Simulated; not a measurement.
# LiF (001) on BaMoO3(001): work function and capacitance, part 3 of 5

Aim: how a film of LiF (001) changes the work function of BaMoO3(001), and how thick it looks to a field.

Plane-wave DFT, PBE, built-in PAW.

So far, work function, upper face (eV): step 2 (the bare metal) 3.31; step 3 (19 atoms, units 1) 3.27.

## (6) Film on the metal, relaxed, 23 atoms, units 2

System of this step: 2 units of LiF (001) on BaMoO3(001). The cell holds 23 atoms: 3 Ba, 9 O, 3 Mo, 4 Li and 4 F. Its edges and angles: a = 4.030 Å, b = 4.030 Å, c = 32.351 Å, α = 90.0°, β = 90.0°, γ = 90.0°. Regions: metal, 15 atoms (3 Ba, 9 O and 3 Mo); film, 8 atoms (4 Li and 4 F). Vacuum lies along c.

The next thickness, treated alike, to see whether the work function has settled and what the added layers screen.

input.yaml reads:

```yaml
crystal:
  lattice:
    - [4.0300000026, 0.0, 0.0]
    - [0.0, 4.0300000026, 0.0]
    - [0.0, 0.0, 32.3505446525]
  atoms:
    - { symbol: Ba, position: [0.0, 0.0, 0.2782024259] }
    - { symbol: O, position: [0.5, 0.5, 0.2782024259] }
    - { symbol: Mo, position: [0.5, 0.5, 0.3407673363] }
    - { symbol: O, position: [0.0, 0.5, 0.3407673363] }
    - { symbol: O, position: [0.5, 0.0, 0.3407673363] }
    - { symbol: Ba, position: [0.0, 0.0, 0.4033322468] }
    - { symbol: O, position: [0.5, 0.5, 0.4033322468] }
    - { symbol: Mo, position: [0.5, 0.5, 0.4658971573] }
    - { symbol: O, position: [0.0, 0.5, 0.4658971573] }
    - { symbol: O, position: [0.5, 0.0, 0.4658971573] }
    - { symbol: Ba, position: [0.0, 0.0, 0.5284620678] }
    - { symbol: O, position: [0.5, 0.5, 0.5284620678] }
    - { symbol: Mo, position: [0.5, 0.5, 0.5910269783] }
    - { symbol: O, position: [0.0, 0.5, 0.5910269783] }
    - { symbol: O, position: [0.5, 0.0, 0.5910269783] }
    - { symbol: Li, position: [0.5, 0.0, 0.6595111421] }
    - { symbol: Li, position: [0.0, 0.5, 0.6595111421] }
    - { symbol: F, position: [0.5, 0.5, 0.6595111421] }
    - { symbol: F, position: [0.0, 0.0, 0.6595111421] }
    - { symbol: Li, position: [0.5, 0.5, 0.7217975741] }
    - { symbol: Li, position: [0.0, 0.0, 0.7217975741] }
    - { symbol: F, position: [0.5, 0.0, 0.7217975741] }
    - { symbol: F, position: [0.0, 0.5, 0.7217975741] }
kpoints:
  mp_grid: { grid: [8, 8, 1] }
hamiltonian:
  xc: pbe
scf:
  occupations: { method: fermi_dirac, width: 0.1 }
  convergence: { dr2_threshold: 1.0e-09 }
efield:
  axis: 3
  dipole_correction: true
  ramp_position: 0.97
  ramp_width: 0.06
relax:
  f_tol: 0.01
  max_steps: 90
  constraints: [{ sites: [0, 1, 2, 3, 4, 5, 6] }]
output:
  dos: { projected: true, e_range: [-8, 6] }
  bader: true
  write_potential: true
  write_density: true
  volumetric_format: npy
  elf: true
```

Command:

```
$ dft run input.yaml --threads 4 --pin off --max-ram 12288MiB --backend cpu --events-out ev --progress --plain --runs-dir out
```

Numbers of over 12 decimals in the logs are rounded to 6 here.

What it wrote:

```text
[...]
Crystal: 23 atoms, lattice volume = 525.402 Å³
Basis set: ecut = 420 eV, 10301 PW (Γ), exchange–correlation on 54×54×450 points (8 copies of the dense FFT grid, shifted against one another)
Bands: 106, of which v1, the nominal top of the filled ones, is band 83 counted from 1 (82 counted from 0)
Symmetry: 8 space group operations
[...]
k-points: 15 of 64
[...]
SCF iter   1: F=—  HF=-41899.824677 eV  |F-HF|=—  |Δ(HF+E_count)|=         —  Δρ=6.50e-3  dr2=2.73e0  ethr=1.77e-3  p=-0.107 e·Å  D=-3.69e-2 V/Å  ΔV_dip=1.19 eV  dr2_dipole=7.53e-1  V_vac-E_F(+/−)=2.74/1.55 eV  ⟨swp⟩=9.0  Hψ=7764  notcnv=0  defer=45
[...]
SCF iter  15: F=-41899.786786 eV  HF=-41899.786786 eV  |F-HF|=2.18e-10  |Δ(HF+E_count)|=  5.31e-10  Δρ=1.95e-7  dr2=1.91e-10  ethr=1.00e-12  p=-0.012 e·Å  D=-4.05e-3 V/Å  ΔV_dip=0.13 eV  dr2_dipole=7.50e-15  V_vac-E_F(+/−)=1.83/1.70 eV  ⟨swp⟩=15.0  Hψ=11165  notcnv=0
[...]
SCF 1 converged in 15 iterations: F = -41899.786786 eV  dr2 = 1.91e-10
[...]
relax step   1: F+E_penalty+E_count = -41899.78678569 eV  Δ(F+E_penalty+E_count) = +0.000e0 eV  max|allowed force component| = 1.817e0 eV/Å  Δτ_max = 0.0000 Å  (15 SCF iters, accepted)
[...]
SCF iter  13: F=-41899.874569 eV  HF=-41899.874569 eV  |F-HF|=6.69e-10  |Δ(HF+E_count)|=   3.01e-9  Δρ=1.69e-7  dr2=1.49e-10  ethr=1.00e-12  p=-0.079 e·Å  D=-2.71e-2 V/Å  ΔV_dip=0.88 eV  dr2_dipole=3.61e-12  V_vac-E_F(+/−)=2.56/1.68 eV  ⟨swp⟩=14.2  Hψ=11391  notcnv=0
[...]
SCF 2 converged in 13 iterations: F = -41899.874569 eV  dr2 = 1.49e-10
relax step   2: F+E_penalty+E_count = -41899.87456860 eV  Δ(F+E_penalty+E_count) = -8.778e-2 eV  max|allowed force component| = 6.875e-1 eV/Å  Δτ_max = 0.1950 Å  (13 SCF iters, accepted)
[...]
SCF iter  12: F=-41899.938971 eV  HF=-41899.938971 eV  |F-HF|=1.48e-9  |Δ(HF+E_count)|=   8.77e-9  Δρ=3.05e-7  dr2=6.81e-10  ethr=1.00e-12  p=-0.097 e·Å  D=-3.33e-2 V/Å  ΔV_dip=1.08 eV  dr2_dipole=4.60e-11  V_vac-E_F(+/−)=2.76/1.68 eV  ⟨swp⟩=14.3  Hψ=10858  notcnv=0
[...]
SCF 3 converged in 12 iterations: F = -41899.938971 eV  dr2 = 6.81e-10
relax step   3: F+E_penalty+E_count = -41899.93897082 eV  Δ(F+E_penalty+E_count) = -6.440e-2 eV  max|allowed force component| = 1.992e-1 eV/Å  Δτ_max = 0.1088 Å  (12 SCF iters, accepted)
[...]
relax step   4: F+E_penalty+E_count = -41899.95664911 eV  Δ(F+E_penalty+E_count) = -1.768e-2 eV  max|allowed force component| = 1.466e-1 eV/Å  Δτ_max = 0.0786 Å  (11 SCF iters, accepted)
[...]
relax step   5: F+E_penalty+E_count = -41899.96282055 eV  Δ(F+E_penalty+E_count) = -6.171e-3 eV  max|allowed force component| = 7.612e-2 eV/Å  Δτ_max = 0.0729 Å  (10 SCF iters, accepted)
[...]
relax step   6: F+E_penalty+E_count = -41899.96471725 eV  Δ(F+E_penalty+E_count) = -1.897e-3 eV  max|allowed force component| = 2.758e-2 eV/Å  Δτ_max = 0.0380 Å  (11 SCF iters, accepted)
[...]
relax step   7: F+E_penalty+E_count = -41899.96487001 eV  Δ(F+E_penalty+E_count) = -1.528e-4 eV  max|allowed force component| = 2.106e-2 eV/Å  Δτ_max = 0.0077 Å  (8 SCF iters, accepted)
[...]
relax step   8: F+E_penalty+E_count = -41899.96497544 eV  Δ(F+E_penalty+E_count) = -1.054e-4 eV  max|allowed force component| = 1.003e-2 eV/Å  Δτ_max = 0.0075 Å  (8 SCF iters, accepted)
SCF iter   1: F=—  HF=-41899.963180 eV  |F-HF|=—  |Δ(HF+E_count)|=         —  Δρ=1.10e-4  dr2=1.40e-4  ethr=5.54e-7  p=-0.096 e·Å  D=-3.30e-2 V/Å  ΔV_dip=1.07 eV  dr2_dipole=2.83e-5  V_vac-E_F(+/−)=2.76/1.69 eV  ⟨swp⟩=2.0  Hψ=3187  notcnv=0  defer=5
[...]
SCF iter   8: F=-41899.964983 eV  HF=-41899.964983 eV  |F-HF|=2.04e-10  |Δ(HF+E_count)|=  2.11e-10  Δρ=1.47e-7  dr2=1.17e-10  ethr=1.00e-12  p=-0.095 e·Å  D=-3.28e-2 V/Å  ΔV_dip=1.06 eV  dr2_dipole=4.04e-11  V_vac-E_F(+/−)=2.75/1.69 eV  ⟨swp⟩=8.9  Hψ=9771  notcnv=0
[...]
SCF 9 converged in 8 iterations: F = -41899.964983 eV  dr2 = 1.17e-10
relax step   9: F+E_penalty+E_count = -41899.96498319 eV  Δ(F+E_penalty+E_count) = -7.752e-6 eV  max|allowed force component| = 2.552e-3 eV/Å  Δτ_max = 0.0035 Å  (8 SCF iters, accepted)
[...]
SCF converged after 8 iterations
Free energy (F): -41899.964983 eV
[...]
Internal energy: -41899.787803 eV  (E = F + TS)
E sigma→0 (E₀):  -41899.876393 eV
Entropy (-TS):   -0.177181 eV (-7.704 meV/atom)
Fermi energy:    5.051458 eV
Dipole field:    D = -0.032804 V/Å  (p = -0.095248 e·Å, saw-weighted, corrected)
Work function:   Φ+ = 2.7505 eV   Φ− = 1.6887 eV
[...]
--- Forces (eV/Å), atoms counted from 1 ---
  atom   1  Ba     0.00000000     0.00000000     0.29236561
  atom   2  O     -0.00000000     0.00000000    -0.16429785
  atom   3  Mo    -0.00000000    -0.00000000    -0.23845369
  atom   4  O     -0.00000000     0.00000000    -0.20581464
  atom   5  O     -0.00000000     0.00000000    -0.20581464
  atom   6  Ba     0.00000000     0.00000000     0.14336576
  atom   7  O      0.00000000     0.00000000     0.37956206
  atom   8  Mo    -0.00000000    -0.00000000    -0.00051904
  atom   9  O      0.00000000     0.00000000    -0.00010732
  atom  10  O     -0.00000000     0.00000000    -0.00010732
  atom  11  Ba     0.00000000    -0.00000000     0.00047915
  atom  12  O     -0.00000000     0.00000000    -0.00033263
  atom  13  Mo    -0.00000000    -0.00000000    -0.00255203
  atom  14  O      0.00000000     0.00000000     0.00084964
  atom  15  O     -0.00000000     0.00000000     0.00084964
  atom  16  Li    -0.00000000     0.00000000    -0.00011119
  atom  17  Li     0.00000000     0.00000000    -0.00011119
  atom  18  F      0.00000000     0.00000000     0.00020877
  atom  19  F      0.00000000    -0.00000000     0.00148069
  atom  20  Li     0.00000000     0.00000000     0.00005319
  atom  21  Li    -0.00000000     0.00000000    -0.00025234
  atom  22  F      0.00000000     0.00000000    -0.00042984
  atom  23  F     -0.00000000    -0.00000000    -0.00042984
  max |Σ_I F_I| component: 1.19e-4 eV/Å
--- Band table (eV; the first three rows and the last of 15) ---
  k-point 0: bands = [... 79 lower, 1.6329, 3.2243, 3.3168, 3.5871, 3.5967, 3.5967, 4.5626, 4.5626, ... 19 higher]
  k-point 1: bands = [... 79 lower, 1.6880, 3.5851, 3.6853, 3.7543, 3.9113, 4.0420, 4.5744, 4.6709, ... 19 higher]
  k-point 2: bands = [... 79 lower, 1.7396, 3.6351, 4.5374, 4.5557, 4.6684, 4.6874, 4.9104, 5.1058, ... 19 higher]
  k-point 14: bands = [... 79 lower, 2.3393, 5.8599, 5.8599, 6.2074, 6.2074, 6.4919, 6.5692, 6.5692, ... 19 higher]
--- Relaxed structure (9 steps of the walk, 9 accepted, 0 SCFs on fresh bases) ---
  F+E_penalty+E_count = -41899.96498319 eV   max|allowed force component| = 2.552e-3 eV/Å
  atoms:
    - { symbol: Ba, position: [0.0, 0.0, 0.278202] }
    - { symbol: O, position: [0.5, 0.5, 0.278202] }
    - { symbol: Mo, position: [0.5, 0.5, 0.340767] }
    - { symbol: O, position: [0.0, 0.5, 0.340767] }
    - { symbol: O, position: [0.5, 0.0, 0.340767] }
    - { symbol: Ba, position: [0.0, 0.0, 0.403332] }
    - { symbol: O, position: [0.5, 0.5, 0.403332] }
    - { symbol: Mo, position: [0.5, 0.5, 0.465452] }
    - { symbol: O, position: [-3.598865144741961e-19, 0.5, 0.465666] }
    - { symbol: O, position: [0.5, 0, 0.465666] }
    - { symbol: Ba, position: [3.746753554955819e-18, 0, 0.530864] }
    - { symbol: O, position: [0.5, 0.5, 0.527931] }
    - { symbol: Mo, position: [0.5, 0.5, 0.589267] }
    - { symbol: O, position: [9.623716976006086e-19, 0.5, 0.591644] }
    - { symbol: O, position: [0.5, 0.0, 0.591644] }
    - { symbol: Li, position: [0.5, 0.0, 0.660943] }
    - { symbol: Li, position: [2.233422756652423e-18, 0.5, 0.660943] }
    - { symbol: F, position: [0.5, 0.5, 0.658046] }
    - { symbol: F, position: [9.691342976084941e-18, 0.0, 0.665725] }
    - { symbol: Li, position: [0.5, 0.5, 0.727570] }
    - { symbol: Li, position: [3.54983367436679e-18, 0.0, 0.724074] }
    - { symbol: F, position: [0.5, 0.0, 0.727226] }
    - { symbol: F, position: [8.46574470401863e-18, 0.5, 0.727226] }
--- Bader charges: 23 sites ---
  site symbol  charge [e]  shift [e]
     0     Ba      1.4902     0.0000
     1      O     -1.3262     0.0004
     2     Mo      2.1304     0.0023
     3      O     -1.2241     0.0008
     4      O     -1.2241     0.0008
     5     Ba      1.5285     0.0000
     6      O     -1.2148     0.0008
     7     Mo      2.1465     0.0023
     8      O     -1.2128     0.0008
     9      O     -1.2128     0.0008
    10     Ba      1.5331     0.0000
    11      O     -1.1978     0.0010
    12     Mo      2.0896     0.0021
    13      O     -1.1785     0.0009
    14      O     -1.1785     0.0009
    15     Li      0.9051     0.0008
    16     Li      0.9051     0.0008
    17      F     -0.8608     0.0005
    18      F     -0.8998     0.0009
    19     Li      0.9126     0.0007
    20     Li      0.9054     0.0009
    21      F     -0.9083     0.0007
    22      F     -0.9083     0.0007
  estimated error of the sums over rays = 5.9e-4 e
```

It took 5.7 min on 4 threads of Arm Neoverse V1, shared host; peak memory 1.9 GiB; 22 min of CPU time.

Relaxation path:

```tsv
step	energy less that of the first step (eV)	largest force component (eV/Å)
1	0.0000	1.8174
2	-0.0878	0.6875
3	-0.1522	0.1992
4	-0.1699	0.1466
5	-0.1760	0.0761
6	-0.1779	0.0276
7	-0.1781	0.0211
8	-0.1782	0.0100
9	-0.1782	0.0026
```

The run keeps the 8 symmetry operations that it works with, so distortions that break them were not tested.

The atoms that moved most (Å):

```tsv
atom	dx	dy	dz	length
F19	0.000	0.000	0.201	0.201
Li20	0.000	0.000	0.187	0.187
F22	0.000	0.000	0.176	0.176
F23	0.000	0.000	0.176	0.176
Ba11	0.000	0.000	0.078	0.078
Li21	0.000	0.000	0.074	0.074
Mo13	0.000	0.000	-0.057	0.057
F18	0.000	0.000	-0.047	0.047
```

Final coordinates:

```cif
data_structure
_symmetry_space_group_name_H-M 'P 1'
_symmetry_Int_Tables_number 1
_cell_length_a 4.0300
_cell_length_b 4.0300
_cell_length_c 32.3505
_cell_angle_alpha 90.000
_cell_angle_beta 90.000
_cell_angle_gamma 90.000
_cell_volume 525.40
loop_
_atom_site_label
_atom_site_type_symbol
_atom_site_fract_x
_atom_site_fract_y
_atom_site_fract_z
_atom_site_occupancy
Ba1 Ba 0.00000 0.00000 0.27820 1
O2 O 0.50000 0.50000 0.27820 1
Mo3 Mo 0.50000 0.50000 0.34077 1
O4 O 0.00000 0.50000 0.34077 1
O5 O 0.50000 0.00000 0.34077 1
Ba6 Ba 0.00000 0.00000 0.40333 1
O7 O 0.50000 0.50000 0.40333 1
Mo8 Mo 0.50000 0.50000 0.46545 1
O9 O 0.00000 0.50000 0.46567 1
O10 O 0.50000 0.00000 0.46567 1
Ba11 Ba 0.00000 0.00000 0.53086 1
O12 O 0.50000 0.50000 0.52793 1
Mo13 Mo 0.50000 0.50000 0.58927 1
O14 O 0.00000 0.50000 0.59164 1
O15 O 0.50000 0.00000 0.59164 1
Li16 Li 0.50000 0.00000 0.66094 1
Li17 Li 0.00000 0.50000 0.66094 1
F18 F 0.50000 0.50000 0.65805 1
F19 F 0.00000 0.00000 0.66572 1
Li20 Li 0.50000 0.50000 0.72757 1
Li21 Li 0.00000 0.00000 0.72407 1
F22 F 0.50000 0.00000 0.72723 1
F23 F 0.00000 0.50000 0.72723 1
```

This step gave:

```
energy at zero smearing        : -41899.8764 eV
work function, upper face      : 2.750 eV
work function, lower face      : 1.689 eV
dipole along the normal        : -0.09525 e·Å
step between the vacuum levels : 1.062 eV
```

The density of states has structure finer than the step of the table below, so its rows give means over 0.25 eV, whole bins alone (the curve runs from -8 to 2 eV). Peaks (eV: height): -7.960: 32.9, -6.000: 32.4, -5.400: 27.1, -5.120: 29.4, -4.950: 30.3, -4.840: 32.8, -4.070: 28.9.

The density of states by energy, zero at the Fermi level; means over each step:

energy (eV), density of states (states/eV a cell) and a bar:
```
    -7.75        8.2 ##########
    -7.50       17.2 ####################
    -7.25       12.4 ##############
    -7.00        7.6 #########
    -6.75        8.5 ##########
    -6.50       15.1 ##################
    -6.25       18.6 ######################
    -6.00       25.8 ##############################
    -5.75       23.6 ###########################
    -5.50       21.3 #########################
    -5.25       20.7 ########################
    -5.00       25.0 #############################
    -4.75       13.0 ###############
    -4.50        7.3 ########
    -4.25       18.5 ######################
    -4.00       19.1 ######################
    -3.75       15.1 ##################
    -3.50       10.8 #############
    -3.25        9.8 ###########
    -3.00        2.4 ###
    -2.75        0.5 #
    -2.50        0.0 
    -2.25        0.0 
    -2.00        0.0 
    -1.75        0.1 
    -1.50        0.9 #
    -1.25        3.6 ####
    -1.00        2.7 ###
    -0.75        2.5 ###
    -0.50        4.4 #####
    -0.25        6.2 #######
     0.00        5.6 #######
     0.25        8.8 ##########
     0.50       12.7 ###############
     0.75       11.7 ##############
     1.00        8.6 ##########
     1.25        6.5 ########
     1.50        3.2 ####
     1.75        4.2 #####
```

Projected DOS per atom over height of the atomic layer and energy from the Fermi level. Layers: BaO MoO2 BaO MoO2 BaO MoO2 Li2F2 Li2F2 from below.

Ten even steps from '0' (0.00 states/eV) to '9' (2.14 states/eV), each cell a mean:
```
10000100
11020200
14030400
14150300
02010200
02010200
00010100
00010000
00000000
00000000
00000000
71010100
63243500
64663600
13130201
13121559
14243546
17566335
04232325
03130100
01331360
04031250
```
Columns: height of the atomic layer (Å) from 9 to 23.5 (not evenly spaced); rows upwards: energy from the Fermi level (eV) from -7.95 to 1.95.

Valence density in the ca plane at fractional y = 0.500, with atoms of O and Mo and Li and F within 0.2 Å of it. It is the smooth field of the valence electrons, not physical close to the nuclei.

Ten even steps from '0' (0 e/Å³) to '9' (11 e/Å³), each cell a mean:
```
00000000000014420000000134200000000343000132
00000000000001100000000011000000000111000000
00000000000000000000000000000000000000000000
00000000110012210001100122100011001221000110
00000002431025530024310255310244102554101473
00000003541035541035410255410254102554101594
00000001320014420012200134200122001343000242
00000000000001100000000011000000000110000000
00000000000000000000000000000000000000000000
00000000000002210000000023100000000131000010
00000000000015520000000146300000001464000163
```
Columns run along c (16.0 Å, from fractional 0.19 to 0.68 of the cell), rows up along a (4.0 Å). Atoms in or near the plane, at fractional coordinates: O at (0.28, 0.50), Mo at (0.34, 0.50), O at (0.34, 0.00), O at (0.40, 0.50), Mo at (0.47, 0.50), O at (0.47, 0.00), O at (0.53, 0.50), Mo at (0.59, 0.50), O at (0.59, 0.00), Li at (0.66, 0.00), F at (0.66, 0.50).

Electrostatic potential energy in the ca plane at fractional y = 0.500, with atoms of O and Mo and Li and F within 0.2 Å of it. With pseudopotentials it is smooth inside the atoms' cores, unlike the true potential.

Ten even steps from '0' (-58 eV) to '9' (8 eV), each cell a mean:
```
99999999999999999999999999623799999996226999
99999999999999999999999999867999999998668999
99999999999999999999999999877899999998778999
99999999999999999999987897422589868984224898
99999999999999999999842586100267424761001684
99999999999999999999731475000167313750001573
99999999999999999999954686200378646873003786
99999999999999999999999998645789999986456899
99999999999999999999999999878999999998888999
99999999999999999999999999744899999998447999
99999999999999999999999999512699999995115999
```
Columns run along c (16.0 Å, from fractional 0.03 to 0.53 of the cell; values clipped at the 3rd and 97th percentile), rows up along a (4.0 Å). Atoms in or near the plane, at fractional coordinates: O at (0.28, 0.50), Mo at (0.34, 0.50), O at (0.34, 0.00), O at (0.40, 0.50), Mo at (0.47, 0.50), O at (0.47, 0.00).

ELF in the ca plane at fractional y = 0.500, with atoms of O and Mo and Li and F within 0.2 Å of it. It is the smooth field of the valence electrons, not physical close to the nuclei.

Ten even steps from '0' (0.01 × 1e-1) to '9' (9.88 × 1e-1), each cell a mean:
```
57768610000477676200003776774049702776775200
25776300000257764100001467752001001578763100
11222113542112221135421122210134310133321000
14555137875135552378751355521477741001100000
26667247677256673476672565731676762059710000
26557357467256473475572564741675772079920000
25666247776257662377762576731577861025300000
12332125763123331257641233310256520011110000
13443211221134442112211244431001000366652100
47777510000377775100002677873015302677874200
58547720000586477200004764784069913775775200
```
Columns run along c (16.0 Å, from fractional 0.31 to 0.81 of the cell), rows up along a (4.0 Å). Atoms in or near the plane, at fractional coordinates: Mo at (0.34, 0.50), O at (0.34, 0.00), O at (0.40, 0.50), Mo at (0.47, 0.50), O at (0.47, 0.00), O at (0.53, 0.50), Mo at (0.59, 0.50), O at (0.59, 0.00), Li at (0.66, 0.00), F at (0.66, 0.50), Li at (0.73, 0.50), F at (0.73, 0.00).

The relaxation took 9 steps and lowered the energy by 0.18 eV; the largest force on the free atoms ends at 0.0026 eV/Å.

The work function is now 2.75 eV, -0.56 eV from the bare metal.

## (7) Atoms held, 23 atoms, units 2, field 0.1 V/Å

input.yaml reads:

```yaml
crystal:
  lattice:
    - [4.0300000026, 0.0, 0.0]
    - [0.0, 4.0300000026, 0.0]
    - [0.0, 0.0, 32.3505446525]
  atoms:
    - { symbol: Ba, position: [0.0, 0.0, 0.2782024259] }
    - { symbol: O, position: [0.5, 0.5, 0.2782024259] }
    - { symbol: Mo, position: [0.5, 0.5, 0.3407673363] }
    - { symbol: O, position: [0.0, 0.5, 0.3407673363] }
    - { symbol: O, position: [0.5, 0.0, 0.3407673363] }
    - { symbol: Ba, position: [0.0, 0.0, 0.4033322468] }
    - { symbol: O, position: [0.5, 0.5, 0.4033322468] }
    - { symbol: Mo, position: [0.5, 0.5, 0.4654522279] }
    - { symbol: O, position: [0.0, 0.5, 0.4656664078] }
    - { symbol: O, position: [0.5, 0.0, 0.4656664078] }
    - { symbol: Ba, position: [0.0, 0.0, 0.5308643847] }
    - { symbol: O, position: [0.5, 0.5, 0.527931372] }
    - { symbol: Mo, position: [0.5, 0.5, 0.5892666909] }
    - { symbol: O, position: [0.0, 0.5, 0.591644025] }
    - { symbol: O, position: [0.5, 0.0, 0.591644025] }
    - { symbol: Li, position: [0.5, 0.0, 0.6609431523] }
    - { symbol: Li, position: [0.0, 0.5, 0.6609431523] }
    - { symbol: F, position: [0.5, 0.5, 0.6580458466] }
    - { symbol: F, position: [0.0, 0.0, 0.6657249688] }
    - { symbol: Li, position: [0.5, 0.5, 0.7275700826] }
    - { symbol: Li, position: [0.0, 0.0, 0.7240736313] }
    - { symbol: F, position: [0.5, 0.0, 0.7272255803] }
    - { symbol: F, position: [0.0, 0.5, 0.7272255803] }
kpoints:
  mp_grid: { grid: [8, 8, 1] }
hamiltonian:
  xc: pbe
scf:
  occupations: { method: fermi_dirac, width: 0.1 }
  convergence: { dr2_threshold: 1.0e-10 }
efield:
  axis: 3
  dipole_correction: true
  ramp_position: 0.97
  ramp_width: 0.06
  amplitude: 0.1
output:
  write_potential: true
  write_density: true
  volumetric_format: npy
```

What it wrote:

```text
[...]
Crystal: 23 atoms, lattice volume = 525.402 Å³
Basis set: ecut = 420 eV, 10301 PW (Γ)
Bands: 106, of which v1, the nominal top of the filled ones, is band 83 counted from 1 (82 counted from 0)
Symmetry: 8 space group operations
[...]
k-points: 15 of 64
[...]
k-point 0: bands = [... 79 lower, 1.4844, 3.0695, 3.1622, 3.4326, 3.4444, 3.4444, 4.4110, 4.4110, ... 19 higher]
  k-point 1: bands = [... 79 lower, 1.5426, 3.4322, 3.5311, 3.5998, 3.7589, 3.8881, 4.4227, 4.5193, ... 19 higher]
  k-point 2: bands = [... 79 lower, 1.5943, 3.4825, 4.3845, 4.4012, 4.5156, 4.5339, 4.7569, 4.9541, ... 19 higher]
  k-point 14: bands = [... 79 lower, 2.1916, 5.7064, 5.7064, 6.0547, 6.0547, 6.3380, 6.4167, 6.4167, ... 19 higher]
[key lines of the parts left out:]
SCF converged after 30 iterations
Free energy (F): -41899.962828 eV
Fermi energy:    4.895363 eV
Dipole field:    D = 0.025099 V/Å  (p = 0.072878 e·Å, saw-weighted, corrected)
```

Elapsed: 1.9 min, on 4 threads; peak memory 1.9 GiB.

The dipole is 0.0729 e·Å.

(Continued in part 4 of 5.)

[Logs are printed without paths, hosts, clocks, repeated set-up lines and the standing remarks that a program may print on its own settings, such as how far it seeks lower states.]

[Hosts, paths, dates, database ids (printed as entryN), source tags and the programs' standing remarks are cut or masked in the printed files.]

[Maps of the electrostatic potential energy from the program leave out the sawtooth potential of an applied field or a dipole correction, so their vacuum need not be flat; planar profiles and work functions include it.]
